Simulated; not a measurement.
# ZrO2 (111) on Pb(111): work function and capacitance, part 2 of 3

How does ZrO2 (111) on Pb(111) act as a gate dielectric or work-function layer?

Plane-wave DFT, PBE-D3(BJ), built-in PAW (the session's first sound run).

So far. Step 8 (Relaxing in the field, 7 atoms, units 1, field -0.1 V/Å): The dipole is -0.130 e·Å. Step 9 (Response with the atoms relaxed, 7 atoms, units 1): From the metal's top layer to the film's top atom it is 4.5 Å, gap included. Seen from far outside, the potential is that of a bare conductor whose surface lies 0.84 Å over the top atom: the vacuum-equivalent thickness, -0.84 Å.

## 10. Film on the metal, relaxed, 10 atoms, units 2

This step: plane-wave DFT, PBE-D3(BJ), built-in PAW.

System of this step: 2 units of ZrO2 (111) on Pb(111). The cell holds 10 atoms: 4 Pb, 4 O and 2 Zr. Its edges and angles: a = 3.585 Å, b = 3.585 Å, c = 32.582 Å, α = 90.0°, β = 90.0°, γ = 120.0°. Regions: metal, 4 atoms (4 Pb); film, 6 atoms (4 O and 2 Zr). Vacuum lies along c.

The next thickness, treated alike, to see whether the work function has settled and what the added layers screen.

Input file input.yaml:

```yaml
crystal:
  lattice:
    - [3.58503138, 0.0, 0.0]
    - [-1.79251569, 3.10472825, 0.0]
    - [0.0, 0.0, 32.58247104]
  atoms:
    - { symbol: Pb, position: [0.0, 0.0, 0.2762221438] }
    - { symbol: Pb, position: [0.66666667, 0.33333333, 0.3622696613] }
    - { symbol: Pb, position: [0.33333333, 0.66666667, 0.4483171788] }
    - { symbol: Pb, position: [0.0, 0.0, 0.5343646963] }
    - { symbol: O, position: [0.3333333333, 0.6666666667, 0.5890198512] }
    - { symbol: Zr, position: [0.9999999933, 6.7e-09, 0.6114795187] }
    - { symbol: O, position: [0.6666666633, 0.3333333367, 0.6339391862] }
    - { symbol: O, position: [0.9999999933, 6.7e-09, 0.6788585212] }
    - { symbol: Zr, position: [0.6666666633, 0.3333333367, 0.7013181887] }
    - { symbol: O, position: [0.3333333333, 0.6666666667, 0.7237778562] }
kpoints:
  mp_grid: { grid: [12, 12, 1] }
hamiltonian:
  xc: pbe
  dispersion: d3bj
scf:
  occupations: { method: fermi_dirac, width: 0.1 }
  convergence: { dr2_threshold: 1.0e-09 }
efield:
  axis: 3
  dipole_correction: true
  ramp_position: 0.97
  ramp_width: 0.06
relax:
  f_tol: 0.005
  max_steps: 90
  constraints: [{ sites: [0, 1] }]
output:
  dos: { projected: true, e_range: [-8, 6] }
  bader: true
  write_potential: true
  write_density: true
  volumetric_format: npy
  elf: true
```

On the command line:

```
dft run input.yaml --threads 4 --pin off --max-ram 8192MiB --backend cpu --events-out ev --progress --plain --runs-dir out
```

Elapsed: 7.6 min, on 4 threads of Intel Xeon at 2.50GHz (Skylake/Cascade Lake), shared host; peak memory 1.2 GiB; 25 min of CPU time.

The steps of the relaxation:

| step | energy less that of the first step (eV) | largest force component (eV/Å) |
| --- | --- | --- |
| 1 | 0.0000 | 6.9879 |
| 2 | -1.2628 | 2.5393 |
| 3 | -1.6964 | 0.7029 |
| 4 | -1.8795 | 0.3744 |
| 5 | -1.9727 | 0.1204 |
| 6 | -2.0303 | 0.0609 |
| 7 | -2.0658 | 0.0495 |
| 8 | -2.0858 | 0.0493 |
| 9 | -2.0926 | 0.0217 |
| 10 | -2.0927 | 0.0268 |
| 11 | -2.0922 | 0.0465 |
| 12 | -2.0929 | 0.0032 |

Relaxation step 11 was tried and not accepted.

The run keeps the 6 symmetry operations that it works with, so distortions that break them were not tested.

The atoms that moved most (Å):

| atom | dx | dy | dz | length |
| --- | --- | --- | --- | --- |
| O7 | 0.000 | 0.000 | 1.272 | 1.272 |
| O10 | 0.000 | 0.000 | 1.264 | 1.264 |
| Zr6 | 0.000 | 0.000 | 1.250 | 1.250 |
| Zr9 | 0.000 | 0.000 | 1.196 | 1.196 |
| O5 | 0.000 | 0.000 | 1.189 | 1.189 |
| O8 | 0.000 | 0.000 | 1.174 | 1.174 |
| Pb3 | 0.000 | 0.000 | 0.075 | 0.075 |
| Pb4 | 0.000 | 0.000 | -0.035 | 0.035 |

The relaxed structure:

```cif
data_structure
_symmetry_space_group_name_H-M 'P 1'
_symmetry_Int_Tables_number 1
_cell_length_a 3.5850
_cell_length_b 3.5850
_cell_length_c 32.5825
_cell_angle_alpha 90.000
_cell_angle_beta 90.000
_cell_angle_gamma 120.000
_cell_volume 362.66
loop_
_atom_site_label
_atom_site_type_symbol
_atom_site_fract_x
_atom_site_fract_y
_atom_site_fract_z
_atom_site_occupancy
Pb1 Pb 0.00000 0.00000 0.27622 1
Pb2 Pb 0.66667 0.33333 0.36227 1
Pb3 Pb 0.33333 0.66667 0.45063 1
Pb4 Pb 0.00000 0.00000 0.53328 1
O5 O 0.33333 0.66667 0.62552 1
Zr6 Zr 0.00000 0.00000 0.64985 1
O7 O 0.66667 0.33333 0.67298 1
O8 O 0.00000 0.00000 0.71489 1
Zr9 Zr 0.66667 0.33333 0.73801 1
O10 O 0.33333 0.66667 0.76257 1
```

Numbers from this step:

```yaml
energy_at_zero_smearing: -58274.4335 eV
work_function_upper_face: 4.130 eV
work_function_lower_face: 3.892 eV
dipole_along_the_normal: -0.01465 e·Å
step_between_the_vacuum_levels: 0.2383 eV
```

The density of states has structure finer than the step of the table below, so its rows give means over 0.25 eV, whole bins alone (the curve runs from -8 to 2 eV). Peaks (eV: height): -7.120: 18.8, -6.880: 15.4, -6.740: 15.7, -4.390: 18.5, -3.190: 14.1, 1.720: 23.5, 1.820: 16.2.

Table of density of states by energy, zero at the Fermi level; means over each step:

| energy (eV) | density of states (states/eV a cell) |
| --- | --- |
| -7.75 | 3.51 |
| -7.50 | 4.45 |
| -7.25 | 7.78 |
| -7.00 | 7.20 |
| -6.75 | 8.58 |
| -6.50 | 6.75 |
| -6.25 | 1.31 |
| -6.00 | 2.10 |
| -5.75 | 4.21 |
| -5.50 | 5.28 |
| -5.25 | 4.28 |
| -5.00 | 2.62 |
| -4.75 | 1.63 |
| -4.50 | 6.03 |
| -4.25 | 6.98 |
| -4.00 | 4.30 |
| -3.75 | 9.02 |
| -3.50 | 6.61 |
| -3.25 | 9.06 |
| -3.00 | 6.72 |
| -2.75 | 3.93 |
| -2.50 | 2.79 |
| -2.25 | 3.21 |
| -2.00 | 4.34 |
| -1.75 | 2.79 |
| -1.50 | 2.64 |
| -1.25 | 1.87 |
| -1.00 | 2.43 |
| -0.75 | 3.07 |
| -0.50 | 1.85 |
| -0.25 | 2.16 |
| 0.00 | 2.54 |
| 0.25 | 2.23 |
| 0.50 | 2.28 |
| 0.75 | 2.40 |
| 1.00 | 4.27 |
| 1.25 | 6.56 |
| 1.50 | 10.5 |
| 1.75 | 15.0 |

Projected DOS per atom over height of the atomic layer and energy from the Fermi level. Layers: Pb Pb Pb Pb O Zr O O Zr O from below.

Ten even steps from '0' (0.00 states/eV) to '9' (4.15 states/eV), each cell a mean:
```
1111090090
2112050030
1111000000
1101000000
1111000000
1111000000
1111000000
1111000000
1221000000
1221000000
0100101102
0000403304
0000502205
0000401114
0000311103
0000101101
0000212311
0000000100
0000013310
1111013310
2111012210
1111000000
```
Columns: height of the atomic layer (Å) from 9 to 24.8 (not evenly spaced); rows upwards: energy from the Fermi level (eV) from -7.95 to 1.95.

Valence density in the ca plane at fractional y = 0.000, with atoms of Pb and Zr and O within 0.2 Å of it. It is the smooth field of the valence electrons, not physical close to the nuclei.

Ten steps, logarithmic in the rise over the least value, from '0' (0.00 × 1e0 e/Å³) to '9' (9.03 × 1e0 e/Å³), each cell a mean:
```
10001111123689863111257887447885310000000000
11111121122467642100135665334554211000000000
11112222212233321001123332222232222100000000
21123333211122110001222222221123333210000000
21123443211111110001222222221123433210000000
21122332211222211001122222221223332100000000
11112222112355432101124553223443211100000000
10011111123578753110146776446775210000000000
00001111124799963211258787558986310000000000
```
Columns run along c (16.0 Å, from fractional 0.39 to 0.88 of the cell), rows up along a (3.6 Å). Atoms in or near the plane, at fractional coordinates: Pb at (0.53, 0.00), Zr at (0.65, 0.00), O at (0.71, 0.00).

ELF in the ca plane at fractional y = 0.000, with atoms of Pb and Zr and O within 0.2 Å of it. It is the smooth field of the valence electrons, not physical close to the nuclei.

Ten even steps from '0' (0.00) to '9' (0.80), each cell a mean:
```
32221111112233344101455201796783797995100000
33332211223333334434553100279851389951001000
33444322344433333444431012211111123210133210
34444322344443222333210035531134200011255420
34444322444443222222210036631245300122356421
34444322344443223344320024420122111111244310
33333211233333334445542001135520257520112100
33222111122233344213554101599972599983000000
32221111112233343001455202892594794796100000
```
Columns run along c (16.0 Å, from fractional 0.33 to 0.82 of the cell), rows up along a (3.6 Å). Atoms in or near the plane, at fractional coordinates: Pb at (0.53, 0.00), Zr at (0.65, 0.00), O at (0.71, 0.00).

Electrostatic potential energy in the ca plane at fractional y = 0.000, with atoms of Pb and Zr and O within 0.2 Å of it. With pseudopotentials it is smooth inside the atoms' cores, unlike the true potential.

Ten even steps from '0' (-44 eV) to '9' (8 eV), each cell a mean:
```
99999999999999961231279997400016830279999999
99999999999999985212689998731257886789999999
98888999988889998777899999877788998888899999
98778999987789999999999999999999998777899999
98668899886688999999999999999999998767889999
98888999988889999888999999988889998877899999
99889999998899987435799999864568998888999999
99999999999999972111489998510026853489999999
99999999999999961342279987300005710169999999
```
Columns run along c (16.0 Å, from fractional 0.33 to 0.82 of the cell; values clipped at the 3rd and 97th percentile), rows up along a (3.6 Å). Atoms in or near the plane, at fractional coordinates: Pb at (0.53, 0.00), Zr at (0.65, 0.00), O at (0.71, 0.00).

The relaxation took 12 steps and lowered the energy by 2.1 eV; the largest force on the free atoms ends at 0.0032 eV/Å.

The work function is now 4.13 eV, +0.25 eV from the bare metal.

## 11. Single point, 10 atoms, units 2, field 0.1 V/Å

Input file input.yaml:

```yaml
crystal:
  lattice:
    - [3.5850313809, 0.0, 0.0]
    - [-1.7925156904, 3.1047282492, 0.0]
    - [0.0, 0.0, 32.58247104]
  atoms:
    - { symbol: Pb, position: [0.0, 0.0, 0.2762221438] }
    - { symbol: Pb, position: [0.6666666667, 0.3333333333, 0.3622696613] }
    - { symbol: Pb, position: [0.3333333333, 0.6666666667, 0.4506329348] }
    - { symbol: Pb, position: [0.0, 0.0, 0.5332783781] }
    - { symbol: O, position: [0.3333333333, 0.6666666667, 0.625524405] }
    - { symbol: Zr, position: [1.0, 0.0, 0.6498488522] }
    - { symbol: O, position: [0.6666666667, 0.3333333333, 0.6729771512] }
    - { symbol: O, position: [1.0, 0.0, 0.714888064] }
    - { symbol: Zr, position: [0.6666666667, 0.3333333333, 0.7380129089] }
    - { symbol: O, position: [0.3333333333, 0.6666666667, 0.7625694791] }
kpoints:
  mp_grid: { grid: [12, 12, 1] }
hamiltonian:
  xc: pbe
  dispersion: d3bj
scf:
  occupations: { method: fermi_dirac, width: 0.1 }
  convergence: { dr2_threshold: 1.0e-10 }
efield:
  axis: 3
  dipole_correction: true
  ramp_position: 0.97
  ramp_width: 0.06
  amplitude: 0.1
output:
  write_potential: true
  write_density: true
  volumetric_format: npy
```

It took 52 s on 4 threads; peak memory 1.1 GiB; 3 min of CPU time.

The dipole is 0.0910 e·Å.

## 12. Single point, 10 atoms, units 2, field -0.1 V/Å

Edit input.yaml of step 11 so:

```diff
@@ -29,3 +29,3 @@
   ramp_width: 0.06
-  amplitude: 0.1
+  amplitude: -0.1
 output:
```

Wall time 52 s (4 threads); peak memory 1.1 GiB.

The dipole is -0.120 e·Å.

## 13. Response with the atoms held, 10 atoms, units 2

This step: plane-wave DFT, PBE-D3(BJ), built-in PAW; a film on a metal in a field, atoms held.

This step gave:

| Item | Value |
| --- | --- |
| equivalent conductor thickness p/(ε₀AE) | 17.18 Å |
| distance between the outer atoms | 15.85 Å |
| vacuum-equivalent thickness | 0.4453 Å |
| film thickness | 7.471 Å |

Local field over the applied field, running mean. From the potentials at -0.1 and 0.1 V/Å; running mean over 2.804 and then 2.927 Å. Local field over applied field against z:

| z (Å) | local field over applied field |
| --- | --- |
| 5 | 0.942 |
| 6 | 0.807 |
| 7 | 0.574 |
| 8 | 0.302 |
| 9 | 0.103 |
| 10 | 0.0104 |
| 11 | -0.00564 |
| 12 | 8.5e-4 |
| 13 | 0.00685 |
| 14 | 0.00353 |
| 15 | -0.00295 |
| 16 | -0.00142 |
| 17 | 0.0353 |
| 18 | 0.102 |
| 19 | 0.170 |
| 20 | 0.193 |
| 21 | 0.175 |
| 22 | 0.153 |
| 23 | 0.159 |
| 24 | 0.236 |
| 25 | 0.410 |
| 26 | 0.649 |
| 27 | 0.853 |
| 28 | 0.962 |

The induced electron density oscillates, so the rows of the table below give means over windows of 1 Å about each position, cut where the curve ends. Its maxima inside the range that stand out by 2 % of the span (Å: e/Å³ per V/Å): 7.7: 0.00341, 10.0: 6.2e-4, 12.2: -3.2e-5, 13.6: 2.2e-4, 15.5: 2.7e-4, 17.2: 1.7e-4, 19.8: 9.2e-4, 20.6: 0.00152, 21.3: 1.1e-4, 22.3: 0.00103, 23.5: 0.00129, 25.1: -0.00148. Its minima: 9.1: -2.7e-4, 10.9: -3.0e-4, 12.7: -2.2e-4, 14.2: -2.2e-5, 16.4: -5.9e-4, 18.5: -0.00187, 20.1: 5.1e-4, 21.0: -3.6e-5, 21.7: -0.00128, 23.0: -0.00110, 24.8: -0.00196, 25.6: -0.00323.

Electrons, planar mean, per unit field. Table of induced electron density by z; means over each step:

| z (Å) | induced electron density (e/Å³ per V/Å) |
| --- | --- |
| 5 | 1.4e-4 |
| 6 | 6.8e-4 |
| 7 | 0.00235 |
| 8 | 0.00230 |
| 9 | -9.6e-5 |
| 10 | 3.4e-4 |
| 11 | -2.0e-4 |
| 12 | -7.0e-5 |
| 13 | -6.1e-5 |
| 14 | 8.6e-5 |
| 15 | 1.8e-4 |
| 16 | -2.0e-4 |
| 17 | 5.3e-6 |
| 18 | -7.4e-4 |
| 19 | -9.9e-4 |
| 20 | 8.3e-4 |
| 21 | 3.4e-4 |
| 22 | -1.3e-4 |
| 23 | -1.1e-4 |
| 24 | 7.1e-5 |
| 25 | -0.00197 |
| 26 | -0.00228 |
| 27 | -4.6e-4 |
| 28 | -5.8e-5 |

From the metal's top layer to the film's top atom it is 7.5 Å, gap included. Seen from far outside, the potential is that of a bare conductor whose surface lies 0.45 Å under the top atom: the vacuum-equivalent thickness, 0.45 Å.

## 14. Field on, atoms free, 10 atoms, units 2, field 0.1 V/Å

This step: plane-wave DFT, PBE-D3(BJ), built-in PAW.

The same pair of relaxations in the field for this thickness.

Edit input.yaml of step 12 so:

```diff
@@ -29,3 +29,7 @@
   ramp_width: 0.06
-  amplitude: -0.1
+  amplitude: 0.1
+relax:
+  f_tol: 0.001
+  max_steps: 60
+  constraints: [{ sites: [0, 1] }]
 output:
```

It took 1.9 min on 4 threads; peak memory 1 GiB; 6.9 min of CPU time.

Hardly anything moved in the relaxation; the energy changed by under 0.2 meV an atom.

The relaxation took 4 steps and lowered the energy by 2.9e-4 eV; the largest force on the free atoms ends at 9.3e-4 eV/Å.

The dipole is 0.0969 e·Å.

## 15. Relaxing in the field, 10 atoms, units 2, field -0.1 V/Å

Edit input.yaml of step 14 so:

```diff
@@ -29,3 +29,3 @@
   ramp_width: 0.06
-  amplitude: 0.1
+  amplitude: -0.1
 relax:
```

Run time: 2.3 min. Hardware: 4 threads; peak memory 1 GiB.

Hardly anything moved in the relaxation; the energy changed by under 0.2 meV an atom.

The relaxation took 5 steps and lowered the energy by 2.9e-4 eV; the largest force on the free atoms ends at 3.0e-4 eV/Å.

The dipole is -0.126 e·Å.

## 16. Response with the atoms relaxed, 10 atoms, units 2

This step: plane-wave DFT, PBE-D3(BJ), built-in PAW; a film on a metal in a field, atoms relaxed.

Numbers from this step:

| Property | Result |
| --- | --- |
| equivalent conductor thickness p/(ε₀AE) | 18.12 Å |
| vacuum-equivalent thickness | -0.4781 Å |
| film thickness | 7.472 Å |

Local field over the applied field, running mean. From the potentials at -0.1 and 0.1 V/Å; running mean over 2.804 and then 2.927 Å. Table of local field over applied field by z:

| z (Å) | local field over applied field |
| --- | --- |
| 4.5 | 0.972 |
| 5.0 | 0.942 |
| 5.5 | 0.889 |
| 6.0 | 0.808 |
| 6.5 | 0.701 |
| 7.0 | 0.574 |
| 7.5 | 0.437 |
| 8.0 | 0.303 |
| 8.5 | 0.190 |
| 9.0 | 0.104 |
| 9.5 | 0.0454 |
| 10.0 | 0.0103 |
| 10.5 | -0.00594 |
| 11.0 | -0.0145 |
| 11.5 | -0.0203 |
| 12.0 | -0.0177 |
| 12.5 | -0.00781 |
| 13.0 | 0.00456 |
| 13.5 | 0.0114 |
| 14.0 | 0.0273 |
| 14.5 | 0.0372 |
| 15.0 | 0.0323 |
| 15.5 | 0.0125 |
| 16.0 | 0.00127 |
| 16.5 | 0.00810 |
| 17.0 | 0.0214 |
| 17.5 | 0.0573 |
| 18.0 | 0.124 |
| 18.5 | 0.167 |
| 19.0 | 0.156 |
| 19.5 | 0.124 |
| 20.0 | 0.0971 |
| 20.5 | 0.0550 |
| 21.0 | -0.0103 |
| 21.5 | -0.0353 |
| 22.0 | -0.0234 |
| 22.5 | 0.00393 |
| 23.0 | 6.8e-4 |
| 23.5 | -0.00484 |
| 24.0 | 0.0334 |
| 24.5 | 0.146 |
| 25.0 | 0.291 |
| 25.5 | 0.425 |
| 26.0 | 0.591 |
| 26.5 | 0.761 |
| 27.0 | 0.883 |
| 27.5 | 0.933 |
| 28.0 | 0.961 |

From the metal's top layer to the film's top atom it is 7.5 Å, gap included. Seen from far outside, the potential is that of a bare conductor whose surface lies 0.48 Å over the top atom: the vacuum-equivalent thickness, -0.48 Å.

## 17. Film on the metal, relaxed, 13 atoms, units 3

This step: plane-wave DFT, PBE-D3(BJ), built-in PAW.

System of this step: 3 units of ZrO2 (111) on Pb(111). The cell holds 13 atoms: 4 Pb, 6 O and 3 Zr. Its edges and angles: a = 3.585 Å, b = 3.585 Å, c = 35.510 Å, α = 90.0°, β = 90.0°, γ = 120.0°. Regions: metal, 4 atoms (4 Pb); film, 9 atoms (6 O and 3 Zr). Vacuum lies along c.

Input file input.yaml:

```yaml
crystal:
  lattice:
    - [3.58503138, 0.0, 0.0]
    - [-1.79251569, 3.10472825, 0.0]
    - [0.0, 0.0, 35.5096369048]
  atoms:
    - { symbol: Pb, position: [0.0, 0.0, 0.2534523241] }
    - { symbol: Pb, position: [0.66666667, 0.33333333, 0.3324066866] }
    - { symbol: Pb, position: [0.33333333, 0.66666667, 0.4113610492] }
    - { symbol: Pb, position: [0.0, 0.0, 0.4903154118] }
    - { symbol: O, position: [0.3333333333, 0.6666666667, 0.5404651783] }
    - { symbol: Zr, position: [0.9999999933, 6.7e-09, 0.5610734281] }
    - { symbol: O, position: [0.6666666633, 0.3333333367, 0.5816816779] }
    - { symbol: O, position: [0.9999999933, 6.7e-09, 0.6228981774] }
    - { symbol: Zr, position: [0.6666666633, 0.3333333367, 0.6435064271] }
    - { symbol: O, position: [0.3333333333, 0.6666666667, 0.6641146769] }
    - { symbol: O, position: [0.6666666633, 0.3333333367, 0.7053311764] }
    - { symbol: Zr, position: [0.3333333333, 0.6666666667, 0.7259394262] }
    - { symbol: O, position: [0.9999999933, 6.7e-09, 0.7465476759] }
kpoints:
  mp_grid: { grid: [12, 12, 1] }
hamiltonian:
  xc: pbe
  dispersion: d3bj
scf:
  occupations: { method: fermi_dirac, width: 0.1 }
  convergence: { dr2_threshold: 1.0e-09 }
efield:
  axis: 3
  dipole_correction: true
  ramp_position: 0.97
  ramp_width: 0.06
relax:
  f_tol: 0.005
  max_steps: 90
  constraints: [{ sites: [0, 1] }]
output:
  write_potential: true
  write_density: true
  volumetric_format: npy
```

The job ended after 9.6 min (4 threads; peak memory 1.3 GiB; 35 min of CPU time).

Relaxation path:

| step | energy less that of the first step (eV) | largest force component (eV/Å) |
| --- | --- | --- |
| 1 | 0.0000 | 6.9802 |
| 2 | -1.2400 | 2.5380 |
| 3 | -1.6420 | 0.7358 |
| 4 | -1.8312 | 0.3295 |
| 5 | -1.9239 | 0.1194 |
| 6 | -1.9803 | 0.1187 |
| 7 | -2.0179 | 0.1441 |
| 8 | -2.0411 | 0.0562 |
| 9 | -2.0507 | 0.0200 |
| 10 | -2.0513 | 0.0268 |
| 11 | -2.0492 | 0.0884 |
| 12 | -2.0514 | 0.0035 |

Relaxation step 11 was tried and not accepted.

Forces are held to the 6 operations that the run works with; a distortion that breaks them can't arise in this run.

The atoms that moved most (Å):

| atom | dx | dy | dz | length |
| --- | --- | --- | --- | --- |
| O13 | 0.000 | 0.000 | 1.281 | 1.281 |
| O7 | 0.000 | 0.000 | 1.235 | 1.235 |
| O10 | 0.000 | 0.000 | 1.235 | 1.235 |
| Zr6 | 0.000 | 0.000 | 1.226 | 1.226 |
| Zr9 | 0.000 | 0.000 | 1.216 | 1.216 |
| Zr12 | 0.000 | 0.000 | 1.206 | 1.206 |
| O8 | 0.000 | 0.000 | 1.200 | 1.200 |
| O11 | 0.000 | 0.000 | 1.194 | 1.194 |

Running mean over 2.804 and then 2.927 Å of the planar mean; the ramp of the sawtooth is left out. Electron's electrostatic potential energy less the Fermi level against z:

| z (Å) | electron's electrostatic potential energy less the Fermi level (eV) |
| --- | --- |
| 4 | 3.89 |
| 5 | 3.83 |
| 6 | 3.22 |
| 7 | 1.04 |
| 8 | -1.92 |
| 9 | -4.32 |
| 10 | -5.14 |
| 11 | -5.19 |
| 12 | -5.08 |
| 13 | -5.01 |
| 14 | -5.08 |
| 15 | -5.38 |
| 16 | -5.50 |
| 17 | -5.09 |
| 18 | -3.83 |
| 19 | -3.73 |
| 20 | -5.52 |
| 21 | -8.07 |
| 22 | -9.50 |
| 23 | -9.74 |
| 24 | -9.82 |
| 25 | -9.75 |
| 26 | -9.54 |
| 27 | -8.23 |
| 28 | -4.79 |
| 29 | -0.239 |
| 30 | 3.02 |
| 31 | 4.08 |
| 32 | 4.17 |

The relaxation took 12 steps and lowered the energy by 2.1 eV; the largest force on the free atoms ends at 0.0035 eV/Å.

By hand: a sheet of dipoles makes a step −p/(ε₀A) in the electron's potential. With e/ε₀ = 180.95 V·Å, p = -0.01701 e·Å and A = 11.13 Å², that is −180.95 × (-0.01701) / 11.13 = +0.277 eV, and the two vacuum levels of the run differ by +0.277 eV.

The work function is now 4.17 eV, +0.29 eV from the bare metal.

(Part 2 of 3 ends here.)

[Logs are printed without paths, hosts, clocks, repeated set-up lines and the standing remarks that a program may print on its own settings, such as how far it seeks lower states.]

[Hosts, paths, dates, database ids (printed as entryN), source tags and the programs' standing remarks are cut or masked in the printed files.]

[Maps of the electrostatic potential energy from the program leave out the sawtooth potential of an applied field or a dipole correction, so their vacuum need not be flat; planar profiles and work functions include it.]
